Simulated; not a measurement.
Computed results, one entry a study.

### Ir-Pt stack of (111) layers: electron–phonon coupling and resistivity

The cell holds 2 atoms: 1 Ir and 1 Pt. Cell: a = 2.635 Å, b = 2.635 Å, c = 28.326 Å, α = 90.0°, β = 90.0°, γ = 120.0°. Vacuum lies along c.

```xyz
2
Lattice="2.6345 0.0000 0.0000 -1.3173 2.2816 0.0000 0.0000 0.0000 28.3264" Properties=species:S:1:pos:R:3
Ir    0.0000    0.0000    5.4849
Pt    0.0000    1.5211    7.7783
```

| Item | Value |
| --- | --- |
| method | DFT PBEsol, scalar-relativistic, plane waves, PAW |
| program | unnamed code |
| settings of one run | cutoff 420 eV, 9×9×1 k-mesh, Methfessel-Paxton occupations, smearing width 0.2 eV, 18×18×1 scattering mesh, 3×3×1 q-mesh |
| cost | 8 runs, 6.1 min in all on 4 threads of Arm Neoverse V1, shared host (the runs of this entry) |
| notes | In doubt: the program doubts the meshes or the phonons of the coupling sums (in some of the runs), which bears on λ, Tc and transport values. Values taken over the cell’s volume include its vacuum. The program’s warnings: eigensolver not converged and vibrations at or below zero. No spin–orbit coupling, which matters for Ir and Pt. The structure is a hand-built model. A finer rung stopped at an imaginary mode of its scattering step, so the stability of the lattice, and with it these numbers, is not settled. By the run’s own test, which takes the component that moves most, the resistivity at 300 K moves by 7 % between its two finest scattering meshes, so it is not converged. In the run quoted no mode is imaginary at the wavevectors of the 3×3×1 mesh; another run of the session found or stopped at an imaginary mode. In the plain interpolation 0.23 % of the modes are imaginary. Only scattering by harmonic phonons counts; impurities, grain boundaries and thermal expansion are left out. The structure was built by hand as an ordered model, and its stability against other phases was not tested. |
| run | PBEsol, q 3×3×1, k 9×9×1, scattering 18×18×1 |
| coupling constant λ | 0.750 |
| log mean phonon energy ħω_log | 6.67 meV |
| states at the Fermi level | 1.63 states/eV/spin/cell |
| sheet resistance at 300 K | 391 Ω per square |
| change between its two finest scattering meshes | λ 13 %, resistivity at 300 K 7 % |
| time of that run | 1.9 min |

On the last rung that gave a resistivity at the base settings (q 3×3×1, k 9×9×1, scattering 18×18×1), Ir-Pt stack of (111) layers has λ = 0.75 and a phonon-limited sheet resistance of 391 Ω per square at 300 K. Twice the integral of α²F/ω over this curve gives λ = 0.74, half of it from below 6.67 meV.

[Logs are printed without paths, hosts, clocks, repeated set-up lines and the standing remarks that a program may print on its own settings, such as how far it seeks lower states.]

[Hosts, paths, dates, database ids (printed as entryN), source tags and the programs' standing remarks are cut or masked in the printed files.]
